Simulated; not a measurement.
# SiC/Be2C/MgB2: a contact from a semiconductor to a metal, part 4 of 5

Wanted: barrier heights, local density of states and T(E) for SiC/Be2C/MgB2. The semiconductor is SiC zinc blende(111), undoped, with its far face capped by hydrogen, and the metal is MgB2 AlB2(0001), with Be2C fluorite(111) between them (whole trilayers). After relaxation the nearest pair at the metal is Mg–Be at 2.72 Å, at a slant. The common net has a side of 3.097 Å, which strains the semiconductor by +0.0 %, the layer between by +1.1 % and the metal by +0.9 %, against typed lattice constants near PBE's. The first steps treat the bulk crystals alone.

PBE DFT, plane waves, PAW files (the session's first sound run).

So far. Step 4 (Relaxation): The largest force component on a free atom ends at 0.029 eV/Å. At one or more of this run's solves the program warned of density in the dipole ramp over its bound, where dipole, forces and levels can be off. Step 5 (The contact's transmission, atomic planes in the …): The semiconductor's channels close between -1.00 and +0.45 eV.

## 6. The contact's transmission, atomic planes in the barrier 9, gap between the electrodes 10.47 Å

Level of this step: PBE DFT, plane waves, PAW files; ballistic transmission by layer matching between semi-infinite leads.

System of this step: SiC/Be2C/MgB2. The cell holds 42 atoms: 10 C, 7 Si, 6 Be, 6 Mg, 12 B and 1 H. Cell: a = 3.097 Å, b = 3.097 Å, c = 60.508 Å, α = 90.0°, β = 90.0°, γ = 120.0°. Regions: left electrode, 14 atoms (7 C and 7 Si); barrier, 9 atoms (6 Be and 3 C); right electrode, 18 atoms (6 Mg and 12 B). Vacuum lies along c.

A thicker layer between them.

The input, input.yaml:

```yaml
crystal:
  lattice:
    - [3.097, 0.0, 0.0]
    - [-1.5485, 2.6820806755, 0.0]
    - [0.0, 0.0, 60.5082978862]
  atoms:
    - { symbol: C, position: [0.66666667, 0.33333333, 0.1338659371] }
    - { symbol: Si, position: [0.0, 0.0, 0.1443125925] }
    - { symbol: C, position: [0.0, 0.0, 0.1756564439] }
    - { symbol: Si, position: [0.33333333, 0.66666667, 0.1861030992] }
    - { symbol: C, position: [0.33333333, 0.66666667, 0.2174469506] }
    - { symbol: Si, position: [0.66666667, 0.33333333, 0.227893606] }
    - { symbol: C, position: [0.66666667, 0.33333333, 0.2592374573] }
    - { symbol: Si, position: [0.0, 0.0, 0.2696841127] }
    - { symbol: C, position: [0.0, 0.0, 0.3010279641] }
    - { symbol: Si, position: [0.33333333, 0.66666667, 0.3114746195] }
    - { symbol: C, position: [0.33333333, 0.66666667, 0.3428184708] }
    - { symbol: Si, position: [0.66666667, 0.33333333, 0.3532651262] }
    - { symbol: C, position: [0.66666667, 0.33333333, 0.3846984314] }
    - { symbol: Si, position: [0.0, 0.0, 0.3948823248] }
    - { symbol: Be, position: [0.33333333, 0.66666667, 0.4330172746] }
    - { symbol: C, position: [0.66666667, 0.33333333, 0.4435463447] }
    - { symbol: Be, position: [0.0, 0.0, 0.4518555057] }
    - { symbol: Be, position: [0.66666667, 0.33333333, 0.4738346763] }
    - { symbol: C, position: [0.0, 0.0, 0.4852523094] }
    - { symbol: Be, position: [0.33333333, 0.66666667, 0.4939086567] }
    - { symbol: Be, position: [0.0, 0.0, 0.5156656774] }
    - { symbol: C, position: [0.33333333, 0.66666667, 0.5273324029] }
    - { symbol: Be, position: [0.66666667, 0.33333333, 0.5341665466] }
    - { symbol: Mg, position: [0.0, 0.0, 0.5679605655] }
    - { symbol: B, position: [0.33333333, 0.66666667, 0.5945211303] }
    - { symbol: B, position: [0.66666667, 0.33333333, 0.5937262806] }
    - { symbol: Mg, position: [0.0, 0.0, 0.6229948072] }
    - { symbol: B, position: [0.33333333, 0.66666667, 0.652030205] }
    - { symbol: B, position: [0.66666667, 0.33333333, 0.652030205] }
    - { symbol: Mg, position: [0.0, 0.0, 0.6810656029] }
    - { symbol: B, position: [0.33333333, 0.66666667, 0.7101010007] }
    - { symbol: B, position: [0.66666667, 0.33333333, 0.7101010007] }
    - { symbol: Mg, position: [0.0, 0.0, 0.7391363985] }
    - { symbol: B, position: [0.33333333, 0.66666667, 0.7681717964] }
    - { symbol: B, position: [0.66666667, 0.33333333, 0.7681717964] }
    - { symbol: Mg, position: [0.0, 0.0, 0.7972071942] }
    - { symbol: B, position: [0.33333333, 0.66666667, 0.826242592] }
    - { symbol: B, position: [0.66666667, 0.33333333, 0.826242592] }
    - { symbol: Mg, position: [0.0, 0.0, 0.8552779898] }
    - { symbol: B, position: [0.33333333, 0.66666667, 0.8843133877] }
    - { symbol: B, position: [0.66666667, 0.33333333, 0.8843133877] }
    - { symbol: H, position: [0.66666667, 0.33333333, 0.1156866123] }
kpoints:
  mp_grid: { grid: [12, 12, 1] }
scf:
  occupations: { method: fermi_dirac, width: 0.1 }
  max_iter: 150
hamiltonian:
  xc: pbe
efield:
  axis: 3
  dipole_correction: true
output:
  transmission:
    kmesh: [18, 18]
    e_range: [-2.5, 2.5]
    de: 0.05
    leads: [[5, 7], [32, 35]]
  dos: { projected: true, e_range: [-6, 5], de: 0.05 }
  write_potential: true
  write_density: true
  volumetric_format: npy
```

The run is started by

```bash
$ dft run input.yaml --threads 4 --pin off --max-ram 16384MiB --backend cpu --events-out ev --progress --plain --runs-dir out
```

Numbers of over 12 decimals in the logs are rounded to 6 here.

Output:

```text
[...]
Crystal: 42 atoms, lattice volume = 502.606 Å³
Basis set: ecut = 420 eV, 9791 PW (Γ)
Bands: 131, of which v1, the nominal top of the filled ones, is band 89 counted from 1 (88 counted from 0)
Symmetry: 6 space group operations
[...]
k-points: 19 of 144 (time reversal used)
[...]
SCF iter   1: F=—  HF=-20949.407076 eV  |F-HF|=—  |Δ(HF+E_count)|=         —  Δρ=5.46e-3  dr2=1.91e1  ethr=1.77e-3  p=-0.212 e·Å  D=-7.64e-2 V/Å  ΔV_dip=4.62 eV  dr2_dipole=2.92e1  V_vac-E_F(+/−)=6.20/1.58 eV  ⟨swp⟩=9.8  Hψ=14555  notcnv=0  defer=355
[...]
SCF iter  14: F=-20949.182263 eV  HF=-20949.182263 eV  |F-HF|=1.21e-8  |Δ(HF+E_count)|=   5.42e-9  Δρ=7.01e-7  dr2=1.26e-8  ethr=5.65e-11  p=-0.122 e·Å  D=-4.40e-2 V/Å  ΔV_dip=2.66 eV  dr2_dipole=1.71e-9  V_vac-E_F(+/−)=5.88/3.22 eV  ⟨swp⟩=2.7  Hψ=4620  notcnv=0
[...]
SCF 1 converged in 14 iterations: F = -20949.182263 eV  dr2 = 1.26e-8
[...]
transmission: 203 of 1998 steps passed
transmission: 403 of 1998 steps passed
[...]
transmission: 1998 of 1998 steps passed
[...]
SCF converged after 14 iterations
Free energy (F): -20949.182263 eV
[...]
Internal energy: -20948.981700 eV  (E = F + TS)
E sigma→0 (E₀):  -20949.081982 eV
Entropy (-TS):   -0.200563 eV (-4.775 meV/atom)
Fermi energy:    6.426564 eV
Dipole field:    D = -0.044064 V/Å  (p = -0.122392 e·Å, saw-weighted, corrected)
Work function:   Φ+ = 5.8839 eV (in doubt: plateau slope 3.1e-2 eV/Å)   Φ− = 3.2210 eV
[...]
--- Band table (eV; the first three rows and the last of 19) ---
  k-point 0: bands = [... 85 lower, 7.1122, 7.1122, 7.5137, 7.6881, 7.6881, 8.8557, 8.9604, 10.1164, ... 38 higher]
  k-point 1: bands = [... 85 lower, 6.7073, 6.8201, 7.1575, 7.4318, 7.4691, 8.9423, 9.0831, 10.1462, ... 38 higher]
  k-point 2: bands = [... 85 lower, 6.0740, 6.1812, 6.7179, 6.8538, 7.2994, 9.2216, 9.4313, 10.2002, ... 38 higher]
  k-point 18: bands = [... 85 lower, 5.0016, 5.5246, 5.7533, 6.2855, 6.3831, 6.6737, 7.2389, 7.5780, ... 38 higher]
--- Transmission ---
  basis      : 73 plane waves across, 54 finite elements along
  points     : 37, standing for a mesh of 18 x 18
[...]
channels       : 0.000000e0 a spin
[...]
slowest decay  : 0.1604 /Å at (0.5000, 0.0000)
  crystal 1  : B2Mg1, at the sites [32, 35], period 3.5138 Å, over 17.57 Å; its Hamiltonian steps by up to 101.2 meV: too much for a lead, lay more layers or, if its atoms are ordered, name the step of that order
[...]
channels       : 7.901235e-1 a spin
[...]
slowest decay  : 0.1134 /Å at (0.3333, 0.1111)
  junction   : crystal 0 to crystal 1, 16.95 to 45.03 Å
    transmission   : 0.000000e0 a spin
[...]
```

The job ended after 2.4 min (4 threads of Arm Neoverse V2, shared host; peak memory 2.4 GiB).

This step gave:

```
free energy                      : -20949.1823 eV
Fermi energy                     : 6.427 eV
potential step in the lower lead : 10.3 meV
potential step in the upper lead : 101.2 meV
```

One spin. The transmission, zone mean by energy, zero at the Fermi level:

| energy (eV) | transmission, zone mean |
| --- | --- |
| -2.50 | 0.178 |
| -2.35 | 0.193 |
| -2.25 | 0.293 |
| -2.10 | 0.205 |
| -1.95 | 0.168 |
| -1.80 | 0.126 |
| -1.70 | 0.0510 |
| -1.55 | 0.00437 |
| -1.40 | 4.7e-5 |
| -1.30 | 1.9e-6 |
| -1.15 | 1.8e-5 |
| -1.00 | 0 |
| -0.90 | 0 |
| -0.75 | 0 |
| -0.60 | 0 |
| -0.45 | 0 |
| -0.35 | 0 |
| -0.20 | 0 |
| -0.05 | 0 |
| 0.00 | 0 |
| 0.05 | 0 |
| 0.20 | 0 |
| 0.35 | 0 |
| 0.45 | 3.9e-4 |
| 0.60 | 0.00135 |
| 0.75 | 0.00359 |
| 0.90 | 0.00538 |
| 1.00 | 0.00651 |
| 1.15 | 0.00855 |
| 1.30 | 0.0104 |
| 1.40 | 0.0121 |
| 1.55 | 0.0158 |
| 1.70 | 0.0212 |
| 1.80 | 0.0274 |
| 1.95 | 0.0471 |
| 2.10 | 0.0852 |
| 2.25 | 0.0723 |
| 2.35 | 0.0685 |
| 2.50 | 0.0545 |

One spin. The open channels, zone mean by energy, zero at the Fermi level:

| energy (eV) | lower lead | upper lead |
| --- | --- | --- |
| -2.400 | 1.41 | 0.935 |
| -2.200 | 1.28 | 1.03 |
| -2.000 | 0.972 | 0.926 |
| -1.800 | 0.75 | 0.966 |
| -1.600 | 0.583 | 0.873 |
| -1.400 | 0.380 | 0.818 |
| -1.200 | 0.194 | 0.827 |
| -1.000 | 0.00926 | 0.827 |
| -0.800 | 0 | 0.864 |
| -0.600 | 0 | 0.790 |
| -0.400 | 0 | 0.790 |
| -0.200 | 0 | 0.827 |
| 0.000 | 0 | 0.790 |
| 0.200 | 0 | 0.753 |
| 0.400 | 0.00926 | 0.657 |
| 0.600 | 0.0278 | 0.639 |
| 0.800 | 0.0648 | 0.596 |
| 1.000 | 0.139 | 0.577 |
| 1.200 | 0.176 | 0.577 |
| 1.400 | 0.213 | 0.596 |
| 1.600 | 0.306 | 0.633 |
| 1.800 | 0.343 | 0.636 |
| 2.000 | 0.435 | 0.716 |
| 2.200 | 0.528 | 0.753 |
| 2.400 | 0.602 | 0.827 |

Projected DOS an atom over height of the atomic layer and energy from the Fermi level. Layers: H C Si C Si C Si C Si C Si C Si C Si Be C Be Be C Be Be BeC Mg B2 Mg B2 Mg B2 Mg B2 Mg B2 Mg B2; projections on atoms miss part of the total, and the computed bands can run out at the top of the range; a column is the mean of 3 neighbouring layers, the last of those left over.

Ten even steps from '_' (0.000 states/eV) to '@' (0.639 states/eV), each cell a mean:
```
====++====__....::::::::
==========____..::::::..
--==++====____..::..::::
::::::::--______........
::::::::--____....::....
__......--______........
__......::______..__..__
________________..__..::
________..____::..__..--
________--____::::..::::
________++..____--::----
________--..____--::====
..::..::__..____==::==++
--++==++::==::__==::++--
==@@**%%++##--..**--**==
++@@**@@++==--..++::++--
++@@##@@**==--::++::++::
==@@##@@##====--==::==--
==@@##%%##====--==::==::
++**++****==++::--::--..
++++++**++--++::==..--::
**====++==--==::--..--::
```
Columns: height of the atomic layer (Å) from 7.94 to 52.6 (not evenly spaced); rows upwards: energy from the Fermi level (eV) from -6 to 5.

The semiconductor's channels close between -1.00 and +0.40 eV. In the worse lead the potential repeats within 101 meV, which the program flags as too much for a lead, so the metal lead, which has this step, is on the short side. At one or more of this run's solves the program warned of density in the dipole ramp over its bound, where dipole, forces and levels can be off.

## 7. The contact's transmission, atomic planes in the barrier 12, gap between the electrodes 13 Å

System of this step: SiC/Be2C/MgB2. The cell holds 45 atoms: 11 C, 7 Si, 8 Be, 6 Mg, 12 B and 1 H. Cell: a = 3.097 Å, b = 3.097 Å, c = 63.039 Å, α = 90.0°, β = 90.0°, γ = 120.0°. Regions: left electrode, 14 atoms (7 C and 7 Si); barrier, 12 atoms (8 Be and 4 C); right electrode, 18 atoms (6 Mg and 12 B). Vacuum lies along c.

A thicker layer between them.

The input, input.yaml:

```yaml
crystal:
  lattice:
    - [3.097, 0.0, 0.0]
    - [-1.5485, 2.6820806755, 0.0]
    - [0.0, 0.0, 63.0394205618]
  atoms:
    - { symbol: C, position: [0.66666667, 0.33333333, 0.1284910288] }
    - { symbol: Si, position: [0.0, 0.0, 0.138518236] }
    - { symbol: C, position: [0.0, 0.0, 0.168603587] }
    - { symbol: Si, position: [0.33333333, 0.66666667, 0.1786307943] }
    - { symbol: C, position: [0.33333333, 0.66666667, 0.2087161453] }
    - { symbol: Si, position: [0.66666667, 0.33333333, 0.2187433526] }
    - { symbol: C, position: [0.66666667, 0.33333333, 0.2488287036] }
    - { symbol: Si, position: [0.0, 0.0, 0.2588559108] }
    - { symbol: C, position: [0.0, 0.0, 0.2889412618] }
    - { symbol: Si, position: [0.33333333, 0.66666667, 0.2989684691] }
    - { symbol: C, position: [0.33333333, 0.66666667, 0.3290538201] }
    - { symbol: Si, position: [0.66666667, 0.33333333, 0.3390810274] }
    - { symbol: C, position: [0.66666667, 0.33333333, 0.3692522405] }
    - { symbol: Si, position: [0.0, 0.0, 0.3790272361] }
    - { symbol: Be, position: [0.33333333, 0.66666667, 0.4156310133] }
    - { symbol: C, position: [0.66666667, 0.33333333, 0.4257373261] }
    - { symbol: Be, position: [0.0, 0.0, 0.4337128625] }
    - { symbol: Be, position: [0.66666667, 0.33333333, 0.454809538] }
    - { symbol: C, position: [0.0, 0.0, 0.4657687368] }
    - { symbol: Be, position: [0.33333333, 0.66666667, 0.4740775194] }
    - { symbol: Be, position: [0.0, 0.0, 0.4949609648] }
    - { symbol: C, position: [0.33333333, 0.66666667, 0.5059201636] }
    - { symbol: Be, position: [0.66666667, 0.33333333, 0.5142289462] }
    - { symbol: Be, position: [0.33333333, 0.66666667, 0.5351123915] }
    - { symbol: C, position: [0.66666667, 0.33333333, 0.5463106813] }
    - { symbol: Be, position: [0.0, 0.0, 0.5528704244] }
    - { symbol: Mg, position: [0.33333333, 0.66666667, 0.5853075652] }
    - { symbol: B, position: [0.66666667, 0.33333333, 0.6108016854] }
    - { symbol: B, position: [0.0, 0.0, 0.6100387501] }
    - { symbol: Mg, position: [0.33333333, 0.66666667, 0.6381321036] }
    - { symbol: B, position: [0.66666667, 0.33333333, 0.6660016888] }
    - { symbol: B, position: [0.0, 0.0, 0.6660016888] }
    - { symbol: Mg, position: [0.33333333, 0.66666667, 0.6938712739] }
    - { symbol: B, position: [0.66666667, 0.33333333, 0.7217408591] }
    - { symbol: B, position: [0.0, 0.0, 0.7217408591] }
    - { symbol: Mg, position: [0.33333333, 0.66666667, 0.7496104443] }
    - { symbol: B, position: [0.66666667, 0.33333333, 0.7774800295] }
    - { symbol: B, position: [0.0, 0.0, 0.7774800295] }
    - { symbol: Mg, position: [0.33333333, 0.66666667, 0.8053496147] }
    - { symbol: B, position: [0.66666667, 0.33333333, 0.8332191999] }
    - { symbol: B, position: [0.0, 0.0, 0.8332191999] }
    - { symbol: Mg, position: [0.33333333, 0.66666667, 0.861088785] }
    - { symbol: B, position: [0.66666667, 0.33333333, 0.8889583702] }
    - { symbol: B, position: [0.0, 0.0, 0.8889583702] }
    - { symbol: H, position: [0.66666667, 0.33333333, 0.1110416298] }
kpoints:
  mp_grid: { grid: [12, 12, 1] }
scf:
  occupations: { method: fermi_dirac, width: 0.1 }
  max_iter: 150
hamiltonian:
  xc: pbe
efield:
  axis: 3
  dipole_correction: true
output:
  transmission:
    kmesh: [18, 18]
    e_range: [-2.5, 2.5]
    de: 0.05
    leads: [[5, 7], [35, 38]]
  dos: { projected: true, e_range: [-6, 5], de: 0.05 }
  write_potential: true
  write_density: true
  volumetric_format: npy
```

Output:

```text
[...]
Crystal: 45 atoms, lattice volume = 523.631 Å³
Basis set: ecut = 420 eV, 10195 PW (Γ)
Bands: 138, of which v1, the nominal top of the filled ones, is band 93 counted from 1 (92 counted from 0)
Symmetry: 6 space group operations
[...]
k-points: 19 of 144 (time reversal used)
[...]
points     : 37, standing for a mesh of 18 x 18
[...]
channels       : 0.000000e0 a spin
[...]
slowest decay  : 0.1630 /Å at (0.5000, 0.0000)
[...]
channels       : 7.901235e-1 a spin
[...]
slowest decay  : 0.1133 /Å at (0.3333, 0.1111)
  junction   : crystal 0 to crystal 1, 16.95 to 47.56 Å
    transmission   : 0.000000e0 a spin
[...]
[key lines of the parts left out:]
SCF converged after 14 iterations
Free energy (F): -21386.286144 eV
Fermi energy:    6.558766 eV
Dipole field:    D = -0.041955 V/Å  (p = -0.121409 e·Å, saw-weighted, corrected)
Work function:   Φ+ = 5.8812 eV (in doubt: plateau slope 3.6e-2 eV/Å)   Φ− = 3.2402 eV
```

Run time: 2.6 min. Hardware: 4 threads; peak memory 2.6 GiB; 10 min of CPU time.

One spin. Transmission, zone mean against energy, zero at the Fermi level:

energy (eV), transmission, zone mean and a bar:
```
    -2.50      0.078 ##############
    -2.35      0.104 ###################
    -2.25      0.082 ###############
    -2.15      0.167 ##############################
    -2.10      0.103 ##################
    -1.95      0.145 ##########################
    -1.80      0.100 ##################
    -1.70      0.048 #########
    -1.55      0.020 ####
    -1.40      0.000 
    -1.30      0.000 
    -1.15      0.000 
    -1.00      0.000 
    -0.90      0.000 
    -0.75      0.000 
    -0.60      0.000 
    -0.45      0.000 
    -0.35      0.000 
    -0.20      0.000 
    -0.05      0.000 
     0.00      0.000 
     0.05      0.000 
     0.20      0.000 
     0.35      0.000 
     0.45      0.000 
     0.60      0.001 
     0.75      0.002 
     0.90      0.003 #
     1.00      0.005 #
     1.15      0.007 #
     1.30      0.012 ##
     1.40      0.018 ###
     1.55      0.040 #######
     1.70      0.086 ###############
     1.75      0.096 #################
     1.80      0.090 ################
     1.95      0.048 #########
     2.10      0.060 ###########
     2.25      0.033 ######
     2.35      0.029 #####
     2.50      0.058 ##########
```

The semiconductor's channels close between -1.00 and +0.40 eV. In the worse lead the potential repeats within 101 meV, which the program flags as too much for a lead, so the metal lead, which has this step, is on the short side. At one or more of this run's solves the program warned of density in the dipole ramp over its bound, where dipole, forces and levels can be off.

## 8. The series together

Times are for 4 threads of Arm Neoverse V2, shared host. The runs compared:

| no. | gap between the electrodes (Å) | potential step in the lower lead (meV) | time | memory (GiB) |
| --- | --- | --- | --- | --- |
| 1 | 7.94 | 7.7 | 2.1 min | 2.3 |
| 2 | 10.47 | 10.3 | 2.4 min | 2.4 |
| 3 | 13 | 11.9 | 2.6 min | 2.6 |

The runs together. Table of transmission, zone mean by energy, zero at the Fermi level:

| energy (eV) | 7.94 | 10.47 | 13 |
| --- | --- | --- | --- |
| -2.400 | 0.357 | 0.188 | 0.0867 |
| -2.350 | 0.374 | 0.193 | 0.104 |
| -2.250 | 0.357 | 0.293 | 0.0821 |
| -2.200 | 0.353 | 0.242 | 0.0822 |
| -2.150 | 0.287 | 0.209 | 0.167 |
| -2.000 | 0.191 | 0.161 | 0.122 |
| -1.950 | 0.152 | 0.168 | 0.145 |
| -1.800 | 0.0506 | 0.126 | 0.100 |
| -1.600 | 0.00887 | 0.0107 | 0.0387 |
| -1.400 | 6.6e-5 | 4.7e-5 | 1.2e-4 |
| -1.200 | 2.3e-5 | 6.2e-5 | 9.3e-6 |
| -1.000 | 0 | 0 | 0 |
| -0.800 | 0 | 0 | 0 |
| -0.600 | 0 | 0 | 0 |
| -0.400 | 0 | 0 | 0 |
| -0.200 | 0 | 0 | 0 |
| 0.000 | 0 | 0 | 0 |
| 0.200 | 0 | 0 | 0 |
| 0.400 | 0 | 1.9e-4 | 3.6e-6 |
| 0.600 | 0.00331 | 0.00135 | 7.1e-4 |
| 0.800 | 0.0104 | 0.00399 | 0.00233 |
| 1.000 | 0.0195 | 0.00651 | 0.00451 |
| 1.200 | 0.0250 | 0.00918 | 0.00827 |
| 1.400 | 0.0261 | 0.0121 | 0.0178 |
| 1.600 | 0.0246 | 0.0173 | 0.0533 |
| 1.800 | 0.0217 | 0.0274 | 0.0903 |
| 2.000 | 0.0211 | 0.0600 | 0.0703 |
| 2.100 | 0.0287 | 0.0852 | 0.0596 |
| 2.200 | 0.0283 | 0.0765 | 0.0292 |
| 2.400 | 0.0405 | 0.0538 | 0.0231 |

(Continued in part 5 of 5.)

[Logs are printed without paths, hosts, clocks, repeated set-up lines and the standing remarks that a program may print on its own settings, such as how far it seeks lower states.]

[Hosts, paths, dates, database ids (printed as entryN), source tags and the programs' standing remarks are cut or masked in the printed files.]
